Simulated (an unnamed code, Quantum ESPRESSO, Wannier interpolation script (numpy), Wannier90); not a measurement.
# 1 ML Cr on Nb(001), 1 substrate layers: anomalous Hall and Nernst conductivities from Wannier functions, part 3 of 3

Aim: the intrinsic anomalous Hall and Nernst conductivities of 1 ML Cr on Nb(001), 1 substrate layers, and how far they are converged.

Quantum ESPRESSO and Wannier90; PBE, plane waves, spinors with spin–orbit coupling; Wannier interpolation.

So far. Step 2 (Self-consistent run): The run ends ferrimagnetic, in the typed pattern.

## 9. Berry-phase sums

Level of this step: Wannier interpolation of PBE plane-wave DFT on spinors with spin-orbit coupling, PseudoDojo norm-conserving fully relativistic potentials; rigid bands, intrinsic parts; majority spin along the axis (Wannier interpolation script (numpy)).

The Berry curvature peaks sharply where spin–orbit coupling splits states near the Fermi energy, so the sum is repeated on finer meshes, and a temperature smooths the occupation step.

A script takes Wannier90's subspace and gauge as they are, with no iterations of its own, and reads the exact spin matrices. Pairs of states closer than 0.02 eV are damped in the spin and orbital sums (the key broadening serves the optics alone). Meshes are rounded to multiples of the Wannier mesh, and the results are averaged over the point group, which imposes its zeros and equalities. The cell holds 15.4 Å along the normal, vacuum included. Logs give S/cm of that cell; tables and results give the sheet's conductance, and components with a current or field along the normal have no meaning. The axis is that of the majority spin, which the programs print as a positive magnetization.

berry.in

```
seed = w
model = wannier90
reduce_mesh = true
fermi_energy = 0.36387
temperature = 300
threads = 2
electrons = 11
moments = 0.000 0.000 -1.195  -0.000 -0.000 2.881
meshes = 48 48 1  104 104 1  156 156 1
outer_window = -4.5 31.23
frozen_window = -4.5 3.36
broadening = 0.05
plane = -0.5 -0.5 -0.0  1 0 0  0 1 0
plane_points = 61
node_window = 0.2
node_mesh = 14
```

The run is started by

```console
> python berry.py berry.in
```

Log:

```text
Wannier interpolation of Berry-phase quantities

 bands 160, functions 36, k-points 16 (4 4 1), neighbours 6
 states in the outer window: 134 to 159; frozen: 20 to 23
 subspace: Omega_I = 36.2591 A^2 [...]; least singular value of the projections 1.10e-01; [...]; share on the trial orbitals 0.9382
 total spread 64.8677 A^2
   n      centre (A)                     spread (A^2)
   1    0.0000    0.0000    7.0658     3.2134
   2    0.0000    0.0000    7.0528     2.9517
   3    0.0000    0.0000    6.8089     3.3334
   4    0.0000    0.0000    6.7388     3.3139
   5    0.0000    0.0000    6.8157     3.1106
   6    0.0000    0.0000    6.6019     2.7791
[...]
sums are averaged over 8 operations of the point group (4 with time reversal)
 Fermi level of the model for 11 electrons at 300 K: 0.3397 eV (-24 meV from the typed one)
 model ready after 2 s

 anomalous Hall conductivity at the Fermi level (S/cm)
   mesh            T = 0: yz          zx          xy    |  T: yz          zx          xy       seconds   points summed
   48   48    1          0.0         0.0       -61.5  |         0.0         0.0      -409.6       2.7      2304
  104  104    1          0.0         0.0      -103.1  |         0.0         0.0      -344.8       2.0      1680
  156  156    1          0.0         0.0      -101.3  |         0.0         0.0      -222.6       4.1      3360
 mesh 48 48 1: spin Hall z:xy x:yz y:zx     110.4      -2.7       9.6; orbital     661.2      -4.1     313.7; Nernst   0.000   0.000   1.379
 mesh 104 104 1: spin Hall z:xy x:yz y:zx      97.6      -2.7       9.3; orbital     662.1      -4.1     309.4; Nernst   0.000   0.000   1.661
 mesh 156 156 1: spin Hall z:xy x:yz y:zx      76.2      -2.7       8.6; orbital     653.0      -4.1     308.9; Nernst   0.000   0.000   0.496
 largest part removed by the averaging on the shifted mesh 48 48 1 (noise of model and mesh): ahc 0, shc 3, ohc 8

 at the Fermi level, T = 300 K: states below 11.000, density of states 3.012 /eV a cell
 anomalous Nernst conductivity yz zx xy (A/(m K)):     0.000     0.000     0.496
 plasma energies xx yy zz (eV):    2.298    2.298    0.000
 spin moment of the model (muB):    0.000    0.000    1.180
 orbital moment about the atoms (muB):   0.0000   0.0000   0.0324
 spin Hall conductivity ((hbar/e) S/cm); rows current, columns field
   x         0.0        0.0        0.0
             0.0        0.0       -2.7
             0.0       -8.6        0.0
   y         0.0        0.0        2.7
             0.0        0.0        0.0
             8.6        0.0        0.0
   z         0.0       76.2        0.0
           -76.2        0.0        0.0
             0.0        0.0        0.0
 orbital (atom-centred) Hall conductivity ((hbar/e) S/cm); rows current, columns field
   x         0.0        0.0        0.0
             0.0        0.0       -4.1
             0.0     -308.9        0.0
   y         0.0        0.0        4.1
             0.0        0.0        0.0
           308.9        0.0        0.0
   z         0.0      653.0        0.0
          -653.0        0.0        0.0
             0.0        0.0        0.0
 Berry curvature dipole D_ab:   0.0000   0.0006   0.0000  -0.0006   0.0000   0.0000   0.0000   0.0000   0.0000

[...]
curvature map on 61 x 61 points: largest |Omega| x y z (A^2)        2.5        2.5      759.3

 touching points of neighbouring bands within 0.2 eV: 0 found (0 s; the search isn't exhaustive)
    k (fractional)              lower band  E-EF (eV)  Chern number

 done after 14 s
```

It took 14 s on 2 threads of Arm Neoverse V2, shared host; peak memory 0.24 GiB.

Counting electrons on the dense mesh moves the Fermi energy by -24 meV from the typed one; the mesh and smearing of the self-consistent run and the miss of the model all enter. All sums of the script use the moved value.

The model follows the run's bands within 1.5 eV of the Fermi energy to 20 meV r.m.s. and 104 meV at worst, inside the 50 and 400 meV that were set as limits.

On the meshes from coarse to fine the Hall conductance at 300 K reads -1.625, -1.368 and -0.883 e²/h. The last step changes it by about 55 %, so the sum is not converged.

On the meshes from coarse to fine the spin Hall component z:xy at 300 K reads 0.438, 0.387 and 0.302 (hbar/e) e²/h. The last step changes it by about 28 %, so the sum is not converged.

T = 300 K, mesh [156, 156, 1]. The anomalous Hall conductivity, xy by shift of the Fermi energy, zero at the neutral filling:

shift of the Fermi energy (eV), anomalous Hall conductivity, xy (e²/h) and a bar from the least value:
```
    -1.50      -0.01 ########
    -1.40       0.48 #############
    -1.35       0.66 ###############
    -1.25       0.37 ############
    -1.20       0.03 #########
    -1.10      -0.01 ########
    -1.00       0.07 #########
    -0.95       0.15 ##########
    -0.85       0.29 ###########
    -0.75       0.69 ###############
    -0.70       0.33 ############
    -0.60       0.08 #########
    -0.55       0.09 #########
    -0.45       0.04 #########
    -0.35       0.05 #########
    -0.30       0.03 #########
    -0.20      -0.12 #######
    -0.10      -0.65 ##
    -0.05      -0.70 ##
     0.00      -0.88 
     0.05      -0.73 #
     0.10      -0.13 #######
     0.20       0.53 #############
     0.30       0.56 ##############
     0.35       0.45 #############
     0.45       0.06 #########
     0.55       0.53 #############
     0.60       0.52 #############
     0.70       0.10 #########
     0.75      -0.25 ######
     0.85      -0.02 ########
     0.95       0.50 #############
     1.00       0.70 ###############
     1.10       1.59 ########################
     1.20       2.27 ##############################
     1.25       1.30 #####################
     1.35       0.27 ###########
     1.40       0.09 #########
     1.50      -0.09 ########
```

T = 300 K, mesh [156, 156, 1]. Table of spin Hall conductivity, z:xy by shift of the Fermi energy, zero at the neutral filling:

shift of the Fermi energy (eV), spin Hall conductivity, z:xy ((hbar/e) e²/h) and a bar from the least value:
```
    -1.50      -0.11 ########
    -1.40       0.07 ###########
    -1.35      -0.16 ########
    -1.25      -0.31 #####
    -1.20      -0.42 ####
    -1.10      -0.33 #####
    -1.00      -0.03 #########
    -0.95      -0.02 ##########
    -0.85      -0.07 #########
    -0.75      -0.18 #######
    -0.70      -0.07 #########
    -0.60       0.04 ##########
    -0.55       0.06 ###########
    -0.45       0.05 ###########
    -0.35       0.07 ###########
    -0.30       0.06 ###########
    -0.20       0.05 ###########
    -0.10      -0.15 ########
    -0.05       0.00 ##########
     0.00       0.30 ##############
     0.05       0.35 ###############
     0.10       0.25 #############
     0.20       0.23 #############
     0.30       0.24 #############
     0.35       0.23 #############
     0.45       0.23 #############
     0.55       0.40 ################
     0.60       0.62 ###################
     0.70       1.38 ##############################
     0.75       1.22 ############################
     0.85       0.36 ###############
     0.95       0.02 ##########
     1.00      -0.09 ########
     1.10      -0.49 ###
     1.20      -0.67 
     1.25      -0.26 ######
     1.35       0.03 ##########
     1.40       0.09 ###########
     1.50       0.14 ############
```

Sign(Ω) log10(1 + |Ω|/Å²), Ω along z of the filled states over k along [1.0, 0.0, 0.0] and k along [0.0, 1.0, 0.0].

Ten even steps from '_' (-0.71) to '@' (1.23), each cell a mean:
```
--========++%%%%##++====::========::====++##%%%%++++++==++--
++------------========++==--------==++++====------====--==++
++--------..::----==++----------------++++==--::..------==++
==----::____::----------::::::::::::----====--::____::----==
@@==--::....----------....::::::::....----------....::--==%%
@@==----::----------::..::::----::::..::----------------==@@
##======--------==++--------------------++==------========##
++====++----------==----==========------==----------++++==++
==++++----::....::------==============----::....::----++++==
::==----::....::----====================----::....::------::
====----::::::----========================----::::::::----==
==----::::::::----========================----::::::::----==
::==----::....::----====================----::....::------::
==++++----::....::----================----::....::----++++==
====++++----------==------========------==--------==++++==++
##========------==++--------------------++==------==++====##
@@==----------------::..::::----::::..::----------------==@@
%%--::::..::----------....::::::::....----------::..::::--%%
++==--::____..--====----::::::::::::----====--::____::--==++
++====----..::--==++++--------------==++++==--::..----====++
++==----------======++++==--------==++++====------========++
--++========%%@@##++====::==------::====++##%%%%++++++++++--
```
Columns: k along [1.0, 0.0, 0.0] from -0.5 to 0.5; rows upwards: k along [0.0, 1.0, 0.0] from -0.5 to 0.5.

## 10. What came out

```json
{
  "state": "ferrimagnetic",
  "anomalous Hall conductivity at 300 K, σ_xy": "-0.883 e²/h",
  "anomalous Nernst conductivity at 300 K": "0.76 nA/K, in doubt",
  "spin Hall conductivity z:xy (spin:current,field) at 300 K": "0.302 (hbar/e) e²/h",
  "Wannier functions": "36, miss along the path 20 meV r.m.s. near the Fermi energy"
}
```

In words: At 300 K the intrinsic Hall conductivity of the sheet is -0.883 e²/h (in doubt, see below). The spin Hall conductivity z:xy is 0.302 (hbar/e) e²/h. Within ±1.0 eV this spin Hall component is largest in size, about 1.4, with the Fermi energy shifted by 0.70 eV, and it changes sign in that range; away from zero shift the mesh wasn't checked. In doubt: the Hall value (not converged in the mesh), the Nernst value (not converged in the mesh) and the spin Hall value (not converged in the mesh). A shift of the Fermi energy by ±0.1 eV moves the largest component between -0.883 and -0.126 e²/h, so doping, disorder or another functional can change it much. The curvature is concentrated in small spots (up to 759 Å² on the map), which is why the sums need dense meshes. In the results only the spin Hall component with the spin along the moments is given; where spin–orbit splittings are small, it also hangs on the damping of close pairs (0.02 eV here). Only the intrinsic part is computed; wherever there are carriers, scattering adds side-jump and skew parts of either sign. The typed magnetic state was kept; it was not shown to be the lowest, and a real sample may order otherwise. The atoms were not relaxed.

[Logs and program files are shortened in this print: banners, set-up blocks, solver, clock and traceback lines can be left out without a mark of their own.]

[Logs are printed without paths, hosts, clocks, repeated set-up lines and the standing remarks that a program may print on its own settings, such as how far it seeks lower states.]

[Hosts, paths, dates, database ids (printed as entryN), source tags and the programs' standing remarks are cut or masked in the printed files.]

[Where a cell is said to come from a database of computed structures, the database is the Materials Project.]

[Lattice constants of own cells that a recipe calls measured were typed without a cited source.]

[This study's Quantum ESPRESSO runs used version 7.5.]
